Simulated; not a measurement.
# Br on Nb(110), hollow start, 2x2 cell: photoemission fingerprints, part 2 of 4

What would XPS and UPS show for Br on Nb(110), hollow start, 2x2 cell?

DFT, PBE, plane-wave PAW, default files, scalar-relativistic.

So far, work function, upper face (eV): step 2 (the clean face) 4.48.

### 3. Relaxation

System of this step: Nb16Br. The cell holds 17 atoms: 1 Br and 16 Nb. Its edges and angles: a = 6.620 Å, b = 5.733 Å, c = 23.772 Å, α = 90.0°, β = 90.0°, γ = 54.7°. It derives from Nb. How the cell was made: adsorbate; added: Br; site: hollow; coverage 0.25 monolayer; cell: 2x2; on one face. Regions: ad, 1 atom (1 Br); L1, 4 atoms (4 Nb); L2, 4 atoms (4 Nb); L3, 4 atoms (4 Nb); rest, 4 atoms (4 Nb). Vacuum lies along c.

Levels and vacuum steps follow bond lengths, so the atoms are relaxed first. 8 atoms are held to stand for the bulk. A dipole correction cancels the field between unlike faces.

Input file input.yaml:

```yaml
crystal:
  lattice:
    - [6.62, 0.0, 0.0]
    - [3.31, 4.6810468915, 0.0]
    - [0.0, 0.0, 23.7715703372]
  atoms:
    - { symbol: Br, position: [0.187694812, 0.125, 0.684497074] }
    - { symbol: Nb, position: [0.0, 0.0, 0.610879724] }
    - { symbol: Nb, position: [0.5, 0.0, 0.610879724] }
    - { symbol: Nb, position: [0.0, 0.5, 0.610879724] }
    - { symbol: Nb, position: [0.5, 0.5, 0.610879724] }
    - { symbol: Nb, position: [0.75, 0.5, 0.512420792] }
    - { symbol: Nb, position: [0.25, 0.5, 0.512420792] }
    - { symbol: Nb, position: [0.75, 0.0, 0.512420792] }
    - { symbol: Nb, position: [0.25, 0.0, 0.512420792] }
    - { symbol: Nb, position: [0.0, 0.0, 0.413961859] }
    - { symbol: Nb, position: [0.5, 0.0, 0.413961859] }
    - { symbol: Nb, position: [0.0, 0.5, 0.413961859] }
    - { symbol: Nb, position: [0.5, 0.5, 0.413961859] }
    - { symbol: Nb, position: [0.75, 0.5, 0.315502926] }
    - { symbol: Nb, position: [0.25, 0.5, 0.315502926] }
    - { symbol: Nb, position: [0.75, 0.0, 0.315502926] }
    - { symbol: Nb, position: [0.25, 0.0, 0.315502926] }
kpoints:
  mp_grid: { grid: [6, 6, 1] }
scf:
  occupations: { method: fermi_dirac, width: 0.05 }
  n_extra_bands: 14
hamiltonian:
  xc: pbe
  pseudopotentials: { kind: paw }
output:
  forces: true
  write_potential: true
  volumetric_format: []
efield:
  axis: 3
  dipole_correction: true
relax:
  f_tol: 0.03
  max_steps: 45
  constraints: [{ sites: [9, 10, 11, 12, 13, 14, 15, 16] }]
```

The run is started by

```bash
$ dft run input.yaml --threads 8 --pin off --max-ram 20480MiB --backend cpu --events-out ev --progress --plain --runs-dir out
```

Numbers of over 12 decimals in the logs are rounded to 6 here.

Output:

```text
[...]
Crystal: 17 atoms, lattice volume = 736.646 Å³
Basis set: ecut = 420 eV, 14415 PW (Γ), exchange–correlation on 90×80×320 points (8 copies of the dense FFT grid, shifted against one another)
Bands: 122, of which v1, the nominal top of the filled ones, is band 108 counted from 1 (107 counted from 0)
Symmetry: 1 space group operations
[...]
k-points: 20 of 36 (time reversal used)
[...]
SCF iter   1: F=—  HF=-75614.285496 eV  |F-HF|=—  |Δ(HF+E_count)|=         —  Δρ=1.00e-2  dr2=1.51e1  ethr=1.77e-3  p=0.071 e·Å  D=1.75e-2 V/Å  ΔV_dip=-0.41 eV  dr2_dipole=1.32e0  V_vac-E_F(+/−)=4.38/4.80 eV  ⟨swp⟩=9.8  Hψ=11926  notcnv=0  defer=2
[...]
SCF iter   6: F=-75613.836490 eV  HF=-75613.836495 eV  |F-HF|=4.94e-6  |Δ(HF+E_count)|=   4.37e-6  Δρ=1.86e-5  dr2=7.81e-6  ethr=1.05e-8  p=0.101 e·Å  D=2.49e-2 V/Å  ΔV_dip=-0.59 eV  dr2_dipole=1.10e-7  V_vac-E_F(+/−)=3.93/4.52 eV  ⟨swp⟩=14.2  Hψ=27074  notcnv=0
SCF 1 converged in 6 iterations: F = -75613.836490 eV  dr2 = 7.81e-6
[...]
relax step   1: F+E_penalty+E_count = -75613.83649049 eV  Δ(F+E_penalty+E_count) = +0.000e0 eV  max|allowed force component| = 3.610e0 eV/Å  Δτ_max = 0.0000 Å  (6 SCF iters, dr2 threshold 2.25e-5 eV, accepted)
[...]
SCF iter   6: F=-75614.455713 eV  HF=-75614.455718 eV  |F-HF|=5.42e-6  |Δ(HF+E_count)|=   3.99e-5  Δρ=3.42e-5  dr2=1.66e-5  ethr=4.65e-8  p=0.071 e·Å  D=1.75e-2 V/Å  ΔV_dip=-0.42 eV  dr2_dipole=2.00e-6  V_vac-E_F(+/−)=4.11/4.53 eV  ⟨swp⟩=12.9  Hψ=26363  notcnv=0
SCF 2 converged in 6 iterations: F = -75614.455713 eV  dr2 = 1.66e-5
[...]
relax step   2: F+E_penalty+E_count = -75614.45571277 eV  Δ(F+E_penalty+E_count) = -6.192e-1 eV  max|allowed force component| = 7.053e-1 eV/Å  Δτ_max = 0.1949 Å  (6 SCF iters, dr2 threshold 1.00e-4 eV, accepted)
SCF iter   1: F=—  HF=-75614.590465 eV  |F-HF|=—  |Δ(HF+E_count)|=         —  Δρ=5.15e-3  dr2=6.02e-1  ethr=2.40e-3  p=0.071 e·Å  D=1.75e-2 V/Å  ΔV_dip=-0.42 eV  dr2_dipole=1.04e-1  V_vac-E_F(+/−)=4.11/4.53 eV  ⟨swp⟩=4.5  Hψ=4825  notcnv=0  defer=17
[...]
SCF iter   6: F=-75614.549592 eV  HF=-75614.549592 eV  |F-HF|=5.07e-7  |Δ(HF+E_count)|=   4.65e-6  Δρ=1.64e-5  dr2=3.96e-6  ethr=1.45e-8  p=0.059 e·Å  D=1.45e-2 V/Å  ΔV_dip=-0.35 eV  dr2_dipole=2.46e-7  V_vac-E_F(+/−)=4.18/4.53 eV  ⟨swp⟩=14.2  Hψ=27807  notcnv=0
SCF 3 converged in 6 iterations: F = -75614.549592 eV  dr2 = 3.96e-6
relax step   3: F+E_penalty+E_count = -75614.54959198 eV  Δ(F+E_penalty+E_count) = -9.388e-2 eV  max|allowed force component| = 2.806e-1 eV/Å  Δτ_max = 0.1197 Å  (6 SCF iters, dr2 threshold 3.11e-5 eV, accepted)
[...]
relax step   4: F+E_penalty+E_count = -75614.56729500 eV  Δ(F+E_penalty+E_count) = -1.770e-2 eV  max|allowed force component| = 7.491e-2 eV/Å  Δτ_max = 0.0383 Å  (6 SCF iters, dr2 threshold 4.92e-6 eV, accepted)
[...]
relax step   5: F+E_penalty+E_count = -75614.57187373 eV  Δ(F+E_penalty+E_count) = -4.579e-3 eV  max|allowed force component| = 1.136e-1 eV/Å  Δτ_max = 0.1344 Å  (7 SCF iters, accepted)
[...]
relax step   6: F+E_penalty+E_count = -75614.56789083 eV  Δ(F+E_penalty+E_count) = +3.983e-3 eV  max|allowed force component| = 1.057e-1 eV/Å  Δτ_max = 0.1069 Å  (6 SCF iters, dr2 threshold 9.20e-7 eV, rejected (line search))
SCF iter   1: F=—  HF=-75614.575873 eV  |F-HF|=—  |Δ(HF+E_count)|=         —  Δρ=1.02e-3  dr2=1.14e-2  ethr=8.83e-5  p=0.064 e·Å  D=1.58e-2 V/Å  ΔV_dip=-0.38 eV  dr2_dipole=4.49e-5  V_vac-E_F(+/−)=4.15/4.53 eV  ⟨swp⟩=4.8  Hψ=5457  notcnv=0  defer=16
[...]
SCF iter   6: F=-75614.574010 eV  HF=-75614.574009 eV  |F-HF|=1.37e-7  |Δ(HF+E_count)|=   5.47e-7  Δρ=3.45e-6  dr2=7.37e-8  ethr=4.65e-11  p=0.067 e·Å  D=1.63e-2 V/Å  ΔV_dip=-0.39 eV  dr2_dipole=3.07e-9  V_vac-E_F(+/−)=4.14/4.53 eV  ⟨swp⟩=12.2  Hψ=21601  notcnv=0
SCF 7 converged in 6 iterations: F = -75614.574010 eV  dr2 = 7.37e-8
relax step   7: F+E_penalty+E_count = -75614.57400958 eV  Δ(F+E_penalty+E_count) = -2.136e-3 eV  max|allowed force component| = 1.658e-2 eV/Å  Δτ_max = 0.0181 Å  (6 SCF iters, accepted)
NSCF: frozen V_eff on 20 k-points
[...]
SCF converged after 6 iterations
Free energy (F): -75614.574010 eV
[...]
Internal energy: -75614.414003 eV  (E = F + TS)
E sigma→0 (E₀):  -75614.494006 eV
Entropy (-TS):   -0.160006 eV (-9.412 meV/atom)
Fermi energy:    4.870459 eV
Dipole field:    D = 0.016377 V/Å  (p = 0.066670 e·Å, saw-weighted, corrected)
Work function:   Φ+ = 4.1370 eV   Φ− = 4.5262 eV
[...]
--- Forces (eV/Å), atoms counted from 1 ---
  atom   1  Br    -0.00002442    -0.00015019    -0.00252095
  atom   2  Nb    -0.00719716     0.00665905     0.00370151
  atom   3  Nb     0.00721494     0.00667078     0.00368199
  atom   4  Nb    -0.00004902     0.00231110     0.00859544
  atom   5  Nb    -0.00005200    -0.01658098    -0.00202765
  atom   6  Nb    -0.00135330    -0.00103738    -0.00069199
  atom   7  Nb     0.00148944    -0.00104077    -0.00072948
  atom   8  Nb    -0.00000396    -0.00381109    -0.00846676
  atom   9  Nb     0.00007308     0.00386109    -0.00273023
  atom  10  Nb     0.09652686    -0.00079625    -0.49445890
  atom  11  Nb    -0.09658684    -0.00079482    -0.49445275
  atom  12  Nb    -0.00002990     0.01082956    -0.30012413
  atom  13  Nb    -0.00004327     0.00443267    -0.31924829
  atom  14  Nb     0.00293991    -0.00212765     0.37090264
  atom  15  Nb    -0.00292160    -0.00213096     0.37090473
  atom  16  Nb     0.00000824    -0.00484422     0.37781080
  atom  17  Nb     0.00000701    -0.00148388     0.48979201
  max |Σ_I F_I| component: 6.20e-5 eV/Å
--- Band table (eV; the first three rows and the last of 20) ---
  k-point 0: bands = [... 104 lower, 5.0566, 5.0930, 5.1580, 5.2758, 5.4888, 5.6304, 6.3530, 6.4414, ... 10 higher]
  k-point 1: bands = [... 104 lower, 5.0725, 5.0730, 5.0886, 5.2169, 5.3202, 5.3536, 5.7927, 5.7979, ... 10 higher]
  k-point 2: bands = [... 104 lower, 4.7706, 4.8278, 4.9672, 4.9861, 5.0801, 5.1045, 5.2121, 5.3204, ... 10 higher]
  k-point 19: bands = [... 104 lower, 4.4534, 4.5253, 4.5466, 4.5848, 4.6456, 4.9041, 5.0142, 5.0886, ... 10 higher]
--- Relaxed structure (7 steps of the walk, 6 accepted, 0 SCFs on fresh bases) ---
  F+E_penalty+E_count = -75614.57400958 eV   max|allowed force component| = 1.658e-2 eV/Å
  atoms:
    - { symbol: Br, position: [0.212414, 0.075174, 0.693965] }
    - { symbol: Nb, position: [-0.013458, -0.00209962, 0.609194] }
    - { symbol: Nb, position: [0.515558, -0.00210023, 0.609194] }
    - { symbol: Nb, position: [-0.00665962, 0.513320, 0.607684] }
    - { symbol: Nb, position: [0.504568, 0.490866, 0.605264] }
    - { symbol: Nb, position: [0.749714, 0.500005, 0.512867] }
    - { symbol: Nb, position: [0.250278, 0.500005, 0.512868] }
    - { symbol: Nb, position: [0.750113, -0.000227667, 0.509901] }
    - { symbol: Nb, position: [0.249825, 0.00034616, 0.514227] }
    - { symbol: Nb, position: [0.0, 0.0, 0.413962] }
    - { symbol: Nb, position: [0.500000, 0.0, 0.413962] }
    - { symbol: Nb, position: [0.0, 0.500000, 0.413962] }
    - { symbol: Nb, position: [0.5, 0.500000, 0.413962] }
    - { symbol: Nb, position: [0.750000, 0.500000, 0.315502926] }
    - { symbol: Nb, position: [0.250000, 0.500000, 0.315502926] }
    - { symbol: Nb, position: [0.750000, 0.0, 0.315502926] }
    - { symbol: Nb, position: [0.250000, 0.0, 0.315502926] }
```

The job ended after 3.1 min (8 threads of Arm Neoverse V1, shared host; peak memory 3.8 GiB).

This run has no spin polarisation although its electron count is odd.

Step by step:

```tsv
step	energy less that of the first step (eV)	largest force component (eV/Å)
1	0.0000	3.6105
2	-0.6192	0.7053
3	-0.7131	0.2806
4	-0.7308	0.0749
5	-0.7354	0.1136
6	-0.7314	0.1057
7	-0.7375	0.0166
```

Relaxation step 6 was tried and not accepted.

The atoms that moved most (Å):

```tsv
atom	dx	dy	dz	length
Br1	-0.001	-0.233	0.225	0.324
Nb5	0.000	-0.043	-0.133	0.140
Nb3	0.096	-0.010	-0.040	0.105
Nb2	-0.096	-0.010	-0.040	0.105
Nb4	0.000	0.062	-0.076	0.098
Nb8	0.000	-0.001	-0.060	0.060
Nb9	0.000	0.002	0.043	0.043
Nb7	0.002	0.000	0.011	0.011
```

This step gave:

- free energy: -75614.5740 eV
- energy at zero smearing: -75614.4940 eV
- smearing term TS: 0.1600 eV
- Fermi energy: 4.870 eV
- symmetry operations: 1
- work function, upper face: 4.138 eV
- work function, lower face: 4.526 eV

The relaxation ends 43 meV an atom lower, with a largest force component of 0.017 eV/Å on the free atoms. Between step 2 and this run (17 atoms) the value for the work function, upper face moves from 4.48 eV to 4.14 eV (-8 %).

### 4. Layer-resolved bands, DOS and potential

This is the main run. States are solved along the surface zone's path and weighed by where they lie along the normal, since photoemission sees the top layers. The cell holds 4 small cells, so the bands are unfolded.

Input file input.yaml:

```yaml
crystal:
  lattice:
    - [6.62, 0.0, 0.0]
    - [3.31, 4.6810468915, 0.0]
    - [0.0, 0.0, 23.7715703372]
  atoms:
    - { symbol: Br, position: [0.2124143094, 0.075173589, 0.6939646347] }
    - { symbol: Nb, position: [-0.0134577972, -0.002099618, 0.6091938016] }
    - { symbol: Nb, position: [0.51555776, -0.002100235, 0.6091938347] }
    - { symbol: Nb, position: [-0.0066596222, 0.5133199652, 0.6076838776] }
    - { symbol: Nb, position: [0.5045675824, 0.4908663013, 0.6052641177] }
    - { symbol: Nb, position: [0.7497140252, 0.5000049985, 0.51286739] }
    - { symbol: Nb, position: [0.2502779491, 0.5000045309, 0.5128675673] }
    - { symbol: Nb, position: [0.7501129464, -0.0002276666, 0.5099006324] }
    - { symbol: Nb, position: [0.2498250207, 0.0003461603, 0.5142269739] }
    - { symbol: Nb, position: [0.0, 0.0, 0.413961859] }
    - { symbol: Nb, position: [0.5, 0.0, 0.413961859] }
    - { symbol: Nb, position: [0.0, 0.5, 0.413961859] }
    - { symbol: Nb, position: [0.5, 0.5, 0.413961859] }
    - { symbol: Nb, position: [0.75, 0.5, 0.315502926] }
    - { symbol: Nb, position: [0.25, 0.5, 0.315502926] }
    - { symbol: Nb, position: [0.75, 0.0, 0.315502926] }
    - { symbol: Nb, position: [0.25, 0.0, 0.315502926] }
kpoints:
  mp_grid: { grid: [8, 8, 1] }
scf:
  occupations: { method: fermi_dirac, width: 0.05 }
  n_extra_bands: 21
hamiltonian:
  xc: pbe
  pseudopotentials: { kind: paw }
output:
  forces: true
  write_potential: true
  volumetric_format: []
  efg: { contact_densities: true }
  dos:
    projected:
      site_lists:
        adsorbate: [0]
        layer_1: [1, 2, 3, 4]
        layer_2: [5, 6, 7, 8]
        layer_3: [9, 10, 11, 12]
        other_layers: [13, 14, 15, 16]
    de: 0.05
    e_range: [-30, 12]
    method: { smearing: { sigma: 0.15, scheme: gaussian } }
  eigenstates:
    kpoints:
      - [0.0, 0.0, 0.0]
      - [-0.125, 0.0, 0.0]
      - [-0.25, 0.0, 0.0]
      - [-0.375, 0.0, 0.0]
      - [0.5, 0.0, 0.0]
      - [0.375, 0.0, 0.0]
      # [... 20 more points ...]
      - [-0.14285714, 0.14285714, 0.0]
      - [-0.07142857, 0.07142857, 0.0]
    e_range: [-8.0, 4.0]
    unfold:
      supercell_matrix: [[2, 0, 0], [0, 2, 0], [0, 0, 1]]
      layers:
        axis: 3
        edges: [0.147235, 0.438797, 0.438897, 0.559644, 0.559744, 0.862231]
efield:
  axis: 3
  dipole_correction: true
```

Output:

```text
Warning: the atoms were moved onto the symmetric positions of the space group found under crystal.symmetry.tolerance 1.0e-5 (fractional; no operation is sought that the atoms, as they stand in a round, miss by more than twice it, and no atom is moved by as much as it), and the run uses the moved positions. Before a round's move an operation carried an atom to 2.22e-5 Å from where it should land, the largest such dist [...]
[...]
Nb: output.efg is read without spin–orbit coupling, which moves field gradients at and beside such atoms by some per cent and up to a factor of two; PAW files take it under magnetization.noncollinear and magnetization.spin_orbit
[...]
Crystal: 17 atoms, lattice volume = 736.646 Å³
Basis set: ecut = 420 eV, 14415 PW (Γ), exchange–correlation on 90×80×320 points (8 copies of the dense FFT grid, shifted against one another)
Bands: 129, of which v1, the nominal top of the filled ones, is band 108 counted from 1 (107 counted from 0)
Symmetry: 2 space group operations
[...]
k-points: 21 of 64 (time reversal used)
[...]
SCF iter   1: F=—  HF=-75614.924234 eV  |F-HF|=—  |Δ(HF+E_count)|=         —  Δρ=9.51e-3  dr2=1.26e1  ethr=1.77e-3  p=0.066 e·Å  D=1.63e-2 V/Å  ΔV_dip=-0.39 eV  dr2_dipole=8.59e-1  V_vac-E_F(+/−)=4.42/4.80 eV  ⟨swp⟩=9.0  Hψ=12771  notcnv=0  defer=28
[...]
SCF iter   8: F=-75614.535112 eV  HF=-75614.535112 eV  |F-HF|=2.94e-8  |Δ(HF+E_count)|=   3.38e-7  Δρ=1.31e-6  dr2=2.36e-8  ethr=4.65e-11  p=0.068 e·Å  D=1.67e-2 V/Å  ΔV_dip=-0.40 eV  dr2_dipole=1.77e-9  V_vac-E_F(+/−)=4.14/4.53 eV  ⟨swp⟩=29.3  Hψ=25101  notcnv=0
WARN: efield: at this solve's end the planar-averaged density reaches 1.06e-5 e/Å³ inside the ramp window [0.9127, 0.0968] (bound 1e-5 e/Å³); the window's nearer edge stands 5.20 Å from this solve's nearest atom along the axis. Its work functions, free energy, forces, stress, dipole, levels and responses can be off, and this figure does not tell by how much. A short vacuum, a low `basis.ecutwfc` or `basis.ecutrho_ratio` and negative occupations (`scf.occupations.method`) can put density there. See the manual's quickstart, § The vacuum guard
SCF 1 converged in 8 iterations: F = -75614.535112 eV  dr2 = 2.36e-8
[...]
efield: sawtooth ramp at fractional position 0.9547 (kept from the solve that this one continues, or follows in the run), width 0.1000; the density the first Hamiltonian is built on has a dipole p = 0.068 e·Å; the dipole correction subtracts the counter field D = 1.67e-2 V/Å, which shifts the + side's vacuum level by -0.40 eV against the − side's; the planar-averaged density in the ramp window peaks in size at 1.1e-5 e/Å³
[...]
SCF converged after 8 iterations
Free energy (F): -75614.535112 eV
[...]
Internal energy: -75614.362926 eV  (E = F + TS)
E sigma→0 (E₀):  -75614.449019 eV
Entropy (-TS):   -0.172186 eV (-10.129 meV/atom)
Fermi energy:    4.871794 eV
Dipole field:    D = 0.016695 V/Å  (p = 0.067966 e·Å, saw-weighted, corrected)
Work function:   Φ+ = 4.1357 eV   Φ− = 4.5325 eV
[...]
Vacuum region:   at the solve's end the planar-averaged density reaches 1.06e-5 e/Å³ inside the ramp window [0.9127, 0.0968] (bound 1e-5 e/Å³)
[...]
--- Forces (eV/Å), atoms counted from 1 ---
  atom   1  Br     0.00000000     0.00602863    -0.00197410
  atom   2  Nb    -0.01344928     0.00763513    -0.02317129
  atom   3  Nb     0.01344928     0.00763513    -0.02317129
  atom   4  Nb     0.00000000     0.01771175     0.02731712
  atom   5  Nb     0.00000000    -0.03588369     0.00230397
  atom   6  Nb    -0.01084295    -0.00221241     0.01301620
  atom   7  Nb     0.01084295    -0.00221241     0.01301620
  atom   8  Nb     0.00000000    -0.00459731     0.01187119
  atom   9  Nb     0.00000000     0.00488964     0.00993850
  atom  10  Nb     0.08612154    -0.00442876    -0.48977345
  atom  11  Nb    -0.08612154    -0.00442876    -0.48977345
  atom  12  Nb     0.00000000     0.00434558    -0.31836139
  atom  13  Nb     0.00000000     0.01514461    -0.34048305
  atom  14  Nb     0.00411409    -0.00164408     0.36918118
  atom  15  Nb    -0.00411409    -0.00164408     0.36918118
  atom  16  Nb     0.00000000    -0.00490489     0.39403618
  atom  17  Nb     0.00000000    -0.00143729     0.47692366
  max |Σ_I F_I| component: 7.73e-5 eV/Å
--- PAW observables at the nuclei: V_zz in 10²¹ V/m², potentials from the cell's mean, atoms counted from 1 ---
  atom   1  Br V_zz =    +5.350766   η = 0.0855   by run symmetry: allowed
            electrostatic potential = -4903.949828 V   contact ρ = 293244.657658 e/Å³
  atom   2  Nb V_zz =    -7.517824   η = 0.2399   by run symmetry: allowed
            electrostatic potential = -6130.361264 V   contact ρ = 540921.117578 e/Å³
  atom   3  Nb V_zz =    -7.517824   η = 0.2399   by run symmetry: allowed
            electrostatic potential = -6130.361264 V   contact ρ = 540921.117578 e/Å³
  atom   4  Nb V_zz =    +6.071419   η = 0.0437   by run symmetry: allowed
            electrostatic potential = -6130.398836 V   contact ρ = 540921.959147 e/Å³
  atom   5  Nb V_zz =    +8.170253   η = 0.5371   by run symmetry: allowed
            electrostatic potential = -6130.401502 V   contact ρ = 540925.505032 e/Å³
  atom   6  Nb V_zz =    +3.144113   η = 0.6150   by run symmetry: allowed
            electrostatic potential = -6130.909372 V   contact ρ = 540925.972044 e/Å³
  atom   7  Nb V_zz =    +3.144113   η = 0.6150   by run symmetry: allowed
            electrostatic potential = -6130.909372 V   contact ρ = 540925.972044 e/Å³
  atom   8  Nb V_zz =    -2.111309   η = 0.9419   by run symmetry: allowed
            electrostatic potential = -6130.932457 V   contact ρ = 540926.702037 e/Å³
  atom   9  Nb V_zz =    +3.646303   η = 0.1451   by run symmetry: allowed
            electrostatic potential = -6130.741197 V   contact ρ = 540925.854705 e/Å³
  atom  10  Nb V_zz =    +2.060093   η = 0.1697   by run symmetry: allowed
            electrostatic potential = -6130.803684 V   contact ρ = 540925.907349 e/Å³
  atom  11  Nb V_zz =    +2.060093   η = 0.1697   by run symmetry: allowed
            electrostatic potential = -6130.803684 V   contact ρ = 540925.907349 e/Å³
  atom  12  Nb V_zz =    +2.294376   η = 0.3120   by run symmetry: allowed
            electrostatic potential = -6130.776826 V   contact ρ = 540925.568898 e/Å³
  atom  13  Nb V_zz =    +2.316468   η = 0.6091   by run symmetry: allowed
            electrostatic potential = -6130.776281 V   contact ρ = 540925.837881 e/Å³
  atom  14  Nb V_zz =    -5.662568   η = 0.2506   by run symmetry: allowed
            electrostatic potential = -6130.300052 V   contact ρ = 540924.436761 e/Å³
  atom  15  Nb V_zz =    -5.662568   η = 0.2506   by run symmetry: allowed
            electrostatic potential = -6130.300052 V   contact ρ = 540924.436761 e/Å³
  atom  16  Nb V_zz =    -5.621119   η = 0.2546   by run symmetry: allowed
            electrostatic potential = -6130.299381 V   contact ρ = 540924.271063 e/Å³
  atom  17  Nb V_zz =    -5.542866   η = 0.2978   by run symmetry: allowed
            electrostatic potential = -6130.292884 V   contact ρ = 540923.811518 e/Å³
--- Band table (eV; the first three rows and the last of 21) ---
  k-point 0: bands = [... 104 lower, 5.0565, 5.0921, 5.1565, 5.2782, 5.4884, 5.6322, 6.3546, 6.4421, ... 17 higher]
  k-point 1: bands = [... 104 lower, 5.0795, 5.0889, 5.1426, 5.1764, 5.4084, 5.4608, 6.0108, 6.0512, ... 17 higher]
  k-point 2: bands = [... 104 lower, 4.8840, 4.9432, 4.9578, 5.0126, 5.2546, 5.3051, 5.3545, 5.5074, ... 17 higher]
  k-point 20: bands = [... 104 lower, 4.2594, 4.2711, 4.4029, 4.4228, 4.5525, 4.6890, 4.7926, 4.8137, ... 17 higher]
```

Wall time 1.9 min (8 threads); peak memory 5.3 GiB.

In the SCF lines HF is the Harris–Foulkes energy and dr2 the Hartree energy of the density residual, in eV; the loop may stop once dr2 is under the threshold and the program's other checks hold. Hψ counts applications of the Hamiltonian.

This step gave:

```
free energy                                    : -75614.5351 eV
energy at zero smearing                        : -75614.4490 eV
smearing term TS                               : 0.1722 eV
Fermi energy                                   : 4.872 eV
symmetry operations                            : 2
share of occupied states in no projected shell : 0.0075 of the occupied states in the window
DOS at the Fermi level                         : 21.16 states/eV/cell
work function, upper face                      : 4.135 eV
work function, lower face                      : 4.533 eV
```

(Part 2 of 4 ends here.)

[Logs are printed without paths, hosts, clocks, repeated set-up lines and the standing remarks that a program may print on its own settings, such as how far it seeks lower states.]

[Hosts, paths, dates, database ids (printed as entryN), source tags and the programs' standing remarks are cut or masked in the printed files.]

[Maps of the electrostatic potential energy from the program leave out the sawtooth potential of an applied field or a dipole correction, so their vacuum need not be flat; work functions include it.]
